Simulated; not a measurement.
# Band gap of As (buckled honeycomb monolayer) from density functionals to GW

What gap does each level of theory give for As (buckled honeycomb monolayer), and in what time?

Main program and level: unnamed code; density functionals, hybrids and G0W0, plane waves, PAW.

**1. The starting structure**

The cell holds 2 atoms: 2 As. Cell: a = 3.544 Å, b = 3.544 Å, c = 26.000 Å, α = 90.0°, β = 90.0°, γ = 120.0°. Vacuum lies along c.

The structure was relaxed with PBEsol. The runs that relaxed it are not among those shown. The Coulomb interaction is cut off across the vacuum.

The logs state that the PAW files were generated under PBE.

**2. PBEsol on the 6×6×1 mesh**

Levels along a band path and on the mesh show where this functional puts the band edges.

This step: DFT, PBEsol, plane waves, PAW; PAW set soft_1.

The input, input.yaml:

```yaml
crystal:
  lattice:
    - [3.5443329079, 0.0, 0.0]
    - [-1.7721664539, 3.0694823377, 0.0]
    - [0.0, 0.0, 26.0]
  atoms:
    - { symbol: As, position: [0.3333333333, 0.6666666667, 0.4732851741] }
    - { symbol: As, position: [0.6666666667, 0.3333333333, 0.5267148259] }
  periodic: [true, true, false]
kpoints:
  mp_grid: { grid: [6, 6, 1] }
  band_path:
    path:
      - [0, 0, 0]
      - [0.5, 0, 0]
      - [0.3333333333333, 0.3333333333333, 0]
      - [0, 0, 0]
    npoints: 10
hamiltonian:
  xc: pbesol
  pseudopotentials: { kind: paw, paw: { folder: soft_1 }, xc_functional: pbe }
scf:
  occupations: { method: fermi_dirac, width: 0.02 }
  n_extra_bands: 4
output:
  eigenvalues: true
  forces: true
  stress: true
  write_density: true
  write_potential: true
  elf: true
  volumetric_format: npy
```

Run with:

```
$ dft run input.yaml --threads 4 --pin off --max-ram 17510MiB --backend cpu --events-out ev --progress --plain --runs-dir out
```

Numbers of over 12 decimals in the logs are rounded to 6 here.

The program printed:

```text
scf.n_extra_bands = 4 over 15 filled bands (N_el = 30.0): the run solves 19 bands
Engine: dft, aarch64-unknown-linux-gnu
Pseudopotentials: kind: paw
Pseudopotential: As, paw, valence charge 15, recommended cutoff 420 eV (normal), soft_1/As.paw
Functional definition: PBEsol
  exchange = pbesol_x
  correlation = pbesol_c
Crystal: 2 atoms, lattice volume = 282.861 Å³
Basis set: ecut = 420 eV, 5469 PW (Γ), exchange–correlation on 48×48×360 points (8 copies of the dense FFT grid, shifted against one another)
Bands: 19, of which v1, the nominal top of the filled ones, is band 15 counted from 1 (14 counted from 0)
Symmetry: 12 space group operations
Space group: P-3m1 (ITA 164), of the structure as read, at distance tolerance 6.6e-5 Å
k-points: 7 of 36
Non-local potential: As, projectors of the file, l = 0: 2, l = 1: 2, l = 2: 3, l = 3: 1
PAW form: soft (Blöchl's): semilocal exchange-correlation on the pseudo side does not see the compensation charge
PAW frozen core: As, regenerated for the run's functional, and the local potential with it (the file was generated under x = pbe(κ = 0.804, μ = 0.219515), c = pbe(β = 0.066725))
PAW one-centre angular grid: As, 590 points (default); XC on 64 Gauss nodes
Initial density: superposition of atomic densities (neutral atoms: chi_scale 0, normalization atom)
Initial wavefunctions: pseudopotential atomic-orbital guess
Functional: x = pbesol(κ = 0.804, μ = 0.123457), c = pbesol(β = 0.046)
iter 1 solved again at ethr=1.01e-3 eV; its pass at ethr=3.10e-3 eV (dr2=3.03e-1 eV) is discarded
SCF iter   1: F=—  HF=-9625.904091 eV  |F-HF|=—  |Δ(HF+E_count)|=         —  Δρ=1.14e-2  dr2=3.04e-1  ethr=1.01e-3  ⟨swp⟩=1.9  Hψ=1103  notcnv=0
preconditioner: auto → none  [insulator: Δε(μ)=1.640 eV  Ē_g=9.771 eV  σ=0.020 eV  W_gap=1.00  n_scr=14 (ndim 8)  ℏωp=7.0 eV  f_vac=0.782  D(μ)=0.00/eV (n_scr^D=0)  ε∞_Penn≈1.5]
SCF iter   2: F=—  HF=-9625.841474 eV  |F-HF|=—  |Δ(HF+E_count)|=   6.26e-2  Δρ=5.23e-3  dr2=4.80e-2  ethr=1.01e-3  ⟨swp⟩=3.6  Hψ=246  notcnv=0
SCF iter   3: F=—  HF=-9625.834451 eV  |F-HF|=—  |Δ(HF+E_count)|=   7.02e-3  Δρ=1.02e-3  dr2=3.45e-3  ethr=1.60e-4  ⟨swp⟩=4.1  Hψ=307  notcnv=0
SCF iter   4: F=—  HF=-9625.833362 eV  |F-HF|=—  |Δ(HF+E_count)|=   1.09e-3  Δρ=3.22e-4  dr2=7.55e-5  ethr=1.15e-5  ⟨swp⟩=4.3  Hψ=323  notcnv=0
SCF iter   5: F=—  HF=-9625.833389 eV  |F-HF|=—  |Δ(HF+E_count)|=   2.63e-5  Δρ=3.76e-5  dr2=1.45e-6  ethr=2.52e-7  ⟨swp⟩=2.3  Hψ=178  notcnv=0
SCF iter   6: F=—  HF=-9625.833388 eV  |F-HF|=—  |Δ(HF+E_count)|=   2.45e-7  Δρ=3.18e-6  dr2=3.22e-8  ethr=3.33e-10  ⟨swp⟩=17.3  Hψ=1442  notcnv=0
SCF iter   7: F=-9625.833388 eV  HF=-9625.833388 eV  |F-HF|=4.38e-10  |Δ(HF+E_count)|=   7.09e-8  Δρ=1.11e-6  dr2=1.35e-9  ethr=1.07e-10  ⟨swp⟩=10.7  Hψ=965  notcnv=0
SCF 1 converged in 7 iterations: F = -9625.833388 eV  dr2 = 1.35e-9
[...]
NSCF: frozen V_eff on 31 k-points
WARN: The input density's exchange-correlation potential varies sharply where the density is thin. Do not read a vacuum level from v_tot or v_xc, or from such a field of the output density. On a cell that repeats whose density bears no net charge and no dipole along the vacuum's axis use v_es (v_loc + v_h of the components); under efield.dipole_correction with no amplitude use v_es + v_field, which holds any external [...]
SCF converged after 7 iterations
Free energy (F): -9625.833388 eV
Harris-Foulkes:  -9625.833388 eV  (|F-HF|=4.38e-10)
Internal energy: -9625.833388 eV  (E = F + TS)
E sigma→0 (E₀):  -9625.833388 eV
Fermi energy:    -4.554847 eV
--- Per-component energies (eV) ---
  E_band       = -916.308677
  E_kinetic    = 193.264803
  E_local      = -45424.053874  (includes V_loc(G=0)·N_el)
  E_nonlocal   = -783.327337
  E_hartree    = 22735.110929
  E_xc         = -138.845457
  E_vxc        = -145.832927  (∫ρ·V_xc dr)
  E_paw        = -3942.233181  (= ΣΔE_a)
  E_vpaw       = -226.580171  (= ΣTr[D̂ρ^β])
  E_aug_tail   = -0.000015  (compensation charges beyond the density's cutoff)
  E_ewald      = 17732.317884
  E_core_change = 1.932860  (= ΣΔE_core)
  E_smearing   = -0.000000  (= −TS)
  E_closure    = 0.000000  (closes the sum)
  Σ components = -9625.833388   (vs F -9625.833388, Δ=0.00e0)
--- Forces (eV/Å), atoms counted from 1 ---
  atom   1  As    -0.00000000     0.00000000     0.03463434
  atom   2  As     0.00000000    -0.00000000    -0.03463434
  max |Σ_I F_I| component: 6.94e-18 eV/Å
--- 2D stress c σ (N/m, compression-positive) ---
        0.141978      -0.000000       0.000000
       -0.000000       0.141978       0.000000
        0.000000       0.000000       0.000000
  P = ½ c Tr σ = 0.1420 N/m
--- Band table (eV; the first three rows and the last of 7) ---
  k-point 0: bands = [... 11 lower, -12.6500, -6.0558, -5.2837, -5.2837, -3.2012, -1.7438, -1.7438, -0.4684]
  k-point 1: bands = [... 11 lower, -12.5987, -7.6505, -5.9982, -5.8833, -3.0512, -1.0817, -1.0814, 0.0230]
  k-point 2: bands = [... 11 lower, -13.2922, -9.1975, -6.9287, -6.1755, -3.8040, -1.5290, -0.6992, 1.0797]
  k-point 6: bands = [... 11 lower, -15.4071, -9.9707, -7.4493, -7.4493, -3.5033, -0.7322, -0.7322, 2.7654]
```

Wall time 2.1 s (4 threads of Arm Neoverse V1, shared host); peak memory 0.49 GiB.

Numbers from this step:

| Item | Value |
| --- | --- |
| filled bands | 15 |
| gap | 1.476 eV |
| valence top at | Γ |
| conduction bottom at | k = (0.300, 0.000, 0.000) |
| least direct gap | 2.082 eV |
| cell height | 26.00 Å |
| thickness between outer atoms | 1.389 Å |
| ionisation potential (top face) | 5.284 eV |
| electron affinity (top face) | 3.808 eV |

Over mesh and path the gap is 1.476 eV, from k = Γ to k = (0.300, 0.000, 0.000). The least direct gap found is 2.082 eV, at k = Γ. On the 6×6×1 mesh alone the same run gives 1.480 eV, so that mesh misses an edge of PBEsol: 1.480 − 1.476 = +0.004 eV. The program's warnings for this run: xc potential rough in thin density.

**3. PBEsol+SOC on the 9×9×1 mesh**

This run has two-component orbitals with spin-orbit coupling.

This step: DFT, PBEsol with spin-orbit coupling, plane waves, PAW; PAW set soft_1.

The input, input.yaml:

```yaml
crystal:
  lattice:
    - [3.5443329079, 0.0, 0.0]
    - [-1.7721664539, 3.0694823377, 0.0]
    - [0.0, 0.0, 26.0]
  atoms:
    - { symbol: As, position: [0.3333333333, 0.6666666667, 0.4732851741] }
    - { symbol: As, position: [0.6666666667, 0.3333333333, 0.5267148259] }
  periodic: [true, true, false]
kpoints:
  mp_grid: { grid: [9, 9, 1] }
  band_path:
    path:
      - [0, 0, 0]
      - [0.5, 0, 0]
      - [0.3333333333333, 0.3333333333333, 0]
      - [0, 0, 0]
    npoints: 10
hamiltonian:
  xc: pbesol
  pseudopotentials: { kind: paw_fr, paw: { folder: soft_1 }, xc_functional: pbe }
scf:
  occupations: { method: fixed }
  n_extra_bands: 8
magnetization:
  noncollinear: true
  spin_orbit: true
output:
  eigenvalues: true
  forces: true
  stress: true
```

The program printed:

```text
[...]
non-collinear run that drives no moment, with spin-orbit: no starting moment large enough to seed its density (crystal.atoms[].spin), no starting occupations that ask for one, no magnetisation constraint and no magnetic field, so the semilocal B_xc is pinned to zero
Crystal: 2 atoms, lattice volume = 282.861 Å³
Basis set: ecut = 420 eV, 5469 PW (Γ), exchange–correlation on 48×48×360 points (8 copies of the dense FFT grid, shifted against one another)
Bands: 38, of which v1, the nominal top of the filled ones, is band 30 counted from 1 (29 counted from 0)
Symmetry: 12 space group operations + 12 with time reversal
[...]
k-points: 12 of 81
Projection manifold: j_resolved (fully-relativistic pseudo-atomic orbitals)
[...]
--- Forces (eV/Å), atoms counted from 1 ---
  atom   1  As    -0.00000000     0.00000000    -0.00038437
  atom   2  As     0.00000000     0.00000000     0.00038437
  max |Σ_I F_I| component: 4.34e-19 eV/Å
--- 2D stress c σ (N/m, compression-positive) ---
        0.015510      -0.000000       0.000000
       -0.000000       0.015510       0.000000
        0.000000       0.000000       0.000000
  P = ½ c Tr σ = 0.0155 N/m
--- Band table (eV; the first three rows and the last of 12) ---
  k-point 0: bands = [... 26 lower, -5.4001, -5.4001, -5.1730, -5.1730, -3.2235, -3.2235, -1.8772 (-1.8772°), -1.8772 (-1.8772°), ... 4 higher]
  k-point 1: bands = [... 26 lower, -5.9964, -5.9964, -5.6419, -5.6419, -2.6660, -2.6660, -1.6479 (-1.6479°), -1.6479 (-1.6479°), ... 4 higher]
  k-point 2: bands = [... 26 lower, -6.3839, -6.3839, -5.8308, -5.8308, -3.5046, -3.5046, -0.9391 (-0.9391°), -0.9391 (-0.9391°), ... 4 higher]
  k-point 11: bands = [... 26 lower, -7.5008, -7.5008, -7.4288, -7.4288, -3.5179, -3.5179, -0.7835, -0.7835, ... 4 higher]
  ° read free of the cell's end (the report's vacuum.weakly_bound_levels)
[key lines of the parts left out:]
SCF converged after 6 iterations
Magnetization: |M| = 0.0000 μB,  M = (+0.0000, +0.0000, +0.0000) μB
Free energy (F): -9626.099412 eV
Fermi energy:    -5.172975 eV
```

It took 20 s on 4 threads; peak memory 1.1 GiB; 78 s of CPU time.

This step gave:

```
filled bands                    : 30
gap                             : 1.351 eV
valence top at                  : Γ
conduction bottom at            : k = (0.300, 0.000, 0.000)
least direct gap                : 1.949 eV
cell height                     : 26.00 Å
thickness between outer atoms   : 1.389 Å
ionisation potential (top face) : 5.173 eV
electron affinity (top face)    : 3.822 eV
```

Over mesh and path the gap is 1.351 eV, from k = Γ to k = (0.300, 0.000, 0.000). The least direct gap found is 1.949 eV, at k = Γ. On the 9×9×1 mesh alone the same run gives 1.355 eV, so that mesh misses an edge of PBEsol+SOC: 1.355 − 1.351 = +0.004 eV. PBEsol+SOC against PBEsol: 1.351 − 1.476 = −0.125 eV. The runs also differ in mesh (6×6×1 and 9×9×1), so how much of this comes from spin-orbit coupling alone is not known.

**4. HSE06 on the 6×6×1 mesh**

HSE06 mixes in a quarter of exact exchange at short range.

This step: DFT, HSE06, plane waves, PAW; PAW set soft_1.

The input, input.yaml:

```yaml
crystal:
  lattice:
    - [3.5443329079, 0.0, 0.0]
    - [-1.7721664539, 3.0694823377, 0.0]
    - [0.0, 0.0, 26.0]
  atoms:
    - { symbol: As, position: [0.3333333333, 0.6666666667, 0.4732851741] }
    - { symbol: As, position: [0.6666666667, 0.3333333333, 0.5267148259] }
  periodic: [true, true, false]
kpoints:
  mp_grid: { grid: [6, 6, 1] }
  band_path:
    path:
      - [0.0, 0.0, 0.0]
      - [0.5, 0.0, 0.0]
      - [0.3333333333, 0.3333333333, 0.0]
      - [0.3, 0.0, 0.0]
    npoints: 1
hamiltonian:
  xc: hse06
  pseudopotentials: { kind: paw, paw: { folder: soft_1 } }
scf:
  occupations: { method: fixed }
  n_extra_bands: 4
  convergence: { dr2_threshold: 1.0e-10 }
output:
  eigenvalues: true
```

The program printed:

```text
[...]
davidson cushion auto → on  (no smearing: the cushion is to keep the highest requested band from converging to the state above it; pin scf.eigensolver.cushion to override)
Crystal: 2 atoms, lattice volume = 282.861 Å³
Basis set: ecut = 420 eV, 5469 PW (Γ)
Bands: 19, of which v1, the nominal top of the filled ones, is band 15 counted from 1 (14 counted from 0)
Symmetry: 12 space group operations
[...]
k-points: 7 of 36
[...]
--- Band table (eV; the first three rows and the last of 7) ---
  k-point 0: bands = [... 11 lower, -13.7177, -6.5193, -5.6749, -5.6749, -2.7336, -1.3184, -1.3184, -0.4128]
  k-point 1: bands = [... 11 lower, -13.6408, -8.2002, -6.4453, -6.3403, -2.6947, -0.6754, -0.5888, 0.1348]
  k-point 2: bands = [... 11 lower, -14.3837, -9.9545, -7.4733, -6.6429, -3.5293, -1.1114, -0.1674, 1.1542]
  k-point 6: bands = [... 11 lower, -16.7453, -10.7715, -8.0493, -8.0493, -3.2169, -0.2420, -0.2420, 3.1001]
  the weakly bound empty levels are not read free of the cell's end (exact_exchange)
[key lines of the parts left out:]
Free energy (F): -9714.493047 eV
Fermi energy:    -5.674897 eV
```

The job ended after 42 s (4 threads; peak memory 3 GiB).

Numbers from this step:

- gap: 2.146 eV
- valence top at: Γ
- conduction bottom at: k = (0.000, 0.333, 0.000)
- least direct gap: 2.941 eV
- ionisation potential (top face): 5.675 eV
- electron affinity (top face): 3.529 eV
- exact-exchange fraction: 0.25

Over mesh and listed points the gap is 2.146 eV, from k = Γ to k = (0.000, 0.333, 0.000). The least direct gap found is 2.941 eV, at k = (0.300, 0.000, 0.000). HSE06 against PBEsol: 2.146 − 1.476 = +0.670 eV. Mesh, set of files and cutoff are the same, but the conduction bottom lies at another k point, so this need not be the shift of one pair of states.

**5. PBE0 on the 6×6×1 mesh**

PBE0 mixes in a quarter of exact exchange at all distances.

This step: DFT, PBE0, plane waves, PAW; PAW set soft_1.

Changes to input.yaml since step 4:

```diff
@@ -19,3 +19,3 @@
 hamiltonian:
-  xc: hse06
+  xc: pbe0
   pseudopotentials: { kind: paw, paw: { folder: soft_1 } }
@@ -24,3 +24,2 @@
   n_extra_bands: 4
-  convergence: { dr2_threshold: 1.0e-10 }
 output:
```

The program printed:

```text
[...]
Crystal: 2 atoms, lattice volume = 282.861 Å³
Basis set: ecut = 420 eV, 5469 PW (Γ)
Bands: 19, of which v1, the nominal top of the filled ones, is band 15 counted from 1 (14 counted from 0)
Symmetry: 12 space group operations
[...]
k-points: 7 of 36
[...]
SCF iter   4: F=-9712.240809 eV  HF=-9712.240801 eV  |F-HF|=8.12e-6  |Δ(HF+E_count)|=   8.68e-4  Δρ=3.63e-4  dr2=1.19e-4  ethr=1.71e-6  ⟨swp⟩=4.6  Hψ=489  notcnv=0  defer=1
[...]
--- Band table (eV; the first three rows and the last of 7) ---
  k-point 0: bands = [... 11 lower, -14.1449, -6.9043, -6.0013, -6.0013, -2.4147, -0.9526, -0.9526, -0.1902]
  k-point 1: bands = [... 11 lower, -14.0659, -8.5711, -6.7809, -6.7095, -2.3573, -0.3487, -0.2091, 0.3521]
  k-point 2: bands = [... 11 lower, -14.8071, -10.3596, -7.8268, -7.0036, -3.2015, -0.7476, 0.2217, 1.4069]
  k-point 6: bands = [... 11 lower, -17.1726, -11.1833, -8.4257, -8.4257, -2.8727, 0.1379, 0.1379, 3.4572]
  the weakly bound empty levels are not read free of the cell's end (exact_exchange)
[key lines of the parts left out:]
Free energy (F): -9714.420018 eV
Fermi energy:    -6.001324 eV
```

Run time: 41 s. Hardware: 4 threads; peak memory 3 GiB; 2.6 min of CPU time.

This step gave:

```yaml
gap: 2.800 eV
valence_top_at: Γ
conduction_bottom_at: k = (0.000, 0.333, 0.000)
least_direct_gap: 3.587 eV
ionisation_potential_top_face: 6.001 eV
electron_affinity_top_face: 3.201 eV
exact_exchange_fraction: 0.25
```

Over mesh and listed points the gap is 2.800 eV, from k = Γ to k = (0.000, 0.333, 0.000). The least direct gap found is 3.587 eV, at k = Γ. PBE0 against HSE06: 2.800 − 2.146 = +0.654 eV, with the same mesh, files and cutoff, and both edges at the same k points.

**6. G0W0@PBEsol, 6×6×1 mesh, 548 empty bands, screening to 90 eV, PAW set soft_1 files**

G0W0 replaces the xc potential by a self-energy built once from the orbitals of the start. Levels are corrected in the window of bands that the input names, at points of the mesh.

This step: G0W0 on PBEsol, plane waves, PAW; PAW set soft_1.

The input, input.yaml:

```yaml
crystal:
  lattice:
    - [3.5443329079, 0.0, 0.0]
    - [-1.7721664539, 3.0694823377, 0.0]
    - [0.0, 0.0, 26.0]
  atoms:
    - { symbol: As, position: [0.3333333333, 0.6666666667, 0.4732851741] }
    - { symbol: As, position: [0.6666666667, 0.3333333333, 0.5267148259] }
  periodic: [true, true, false]
kpoints:
  mp_grid: { grid: [6, 6, 1] }
hamiltonian:
  xc: pbesol
  pseudopotentials: { kind: paw, paw: { folder: soft_1 }, xc_functional: pbe }
scf:
  occupations: { method: fixed }
  convergence: { dr2_threshold: 1.0e-10 }
gw:
  n_empty_bands: 548
  ecut_chi: 90.0
  qp_bands: [v2, c2]
  qp_kpoints: band_edges
  screening: { model: contour_deformation }
```

The program printed:

```text
[...]
Crystal: 2 atoms, lattice volume = 282.861 Å³
Basis set: ecut = 420 eV, 5469 PW (Γ)
Bands: 19, of which v1, the nominal top of the filled ones, is band 15 counted from 1 (14 counted from 0)
Symmetry: 12 space group operations
[...]
k-points: 7 of 36
[...]
1    17     -1.0813    -9.0194    -4.0519   -13.6022  0.7110    -0.5477    -0.5504  root
[...]
6    14     -7.4492   -15.8656     1.8686   -13.4090  0.6878    -8.0589    -8.0372  root
     6    15     -7.4492   -15.8656     1.8686   -13.4090  0.6878    -8.0589    -8.0372  root
     6    16     -3.5033    -7.5574    -3.2972   -11.2726  0.7376    -3.0803    -3.0853  root
     6    17     -0.7321    -7.6822    -4.1788   -12.3189  0.6983    -0.2826    -0.2743  root
[key lines of the parts left out:]
SCF converged after 8 iterations
Free energy (F): -9625.833385 eV
Fermi energy:    -5.283630 eV
```

Run time: 3.6 min. Hardware: 4 threads; peak memory 3.1 GiB; 14 min of CPU time.

Numbers from this step:

```yaml
bands_summed: 563
plane_waves_in_the_screening_matrix: 551
g0w0_gap_over_the_corrected_points: 2.397 eV
k_of_the_valence_top: 0, 0, 0
k_of_the_conduction_bottom: 0, 0.3333, 0
starting_gap_on_the_mesh: 1.480 eV
z_at_the_valence_top: 0.7331
z_at_the_conduction_bottom: 0.7438
least_direct_g0w0_gap_over_the_corrected_points: 3.221 eV
```

Over all 7 irreducible mesh points the G0W0 gap is 2.397 eV, from k = Γ to k = (0.000, 0.333, 0.000). The PBEsol gap of this run on the mesh is 1.480 eV. The two states that bound the G0W0 gap lie that far apart at the start, so the correction of the gap is 2.397 − 1.480 = +0.917 eV.

(Continued in part 2 of 2.)

[Paths, hosts, dates, memory and timing lines, banners, echoed tables and standing remarks are left out of the program output.]

[Logs are printed without paths, hosts, clocks, repeated set-up lines and the standing remarks that a program may print on its own settings, such as how far it seeks lower states.]

[Runs of the session that timed out or met a known fault of the program may be left out.]

[Cells called generated may have been cut or substituted from an entry of the Crystallography Open Database or the Materials Project.]

[Hosts, paths, dates, database ids (printed as entryN), source tags and the programs' standing remarks are cut or masked in the printed files.]
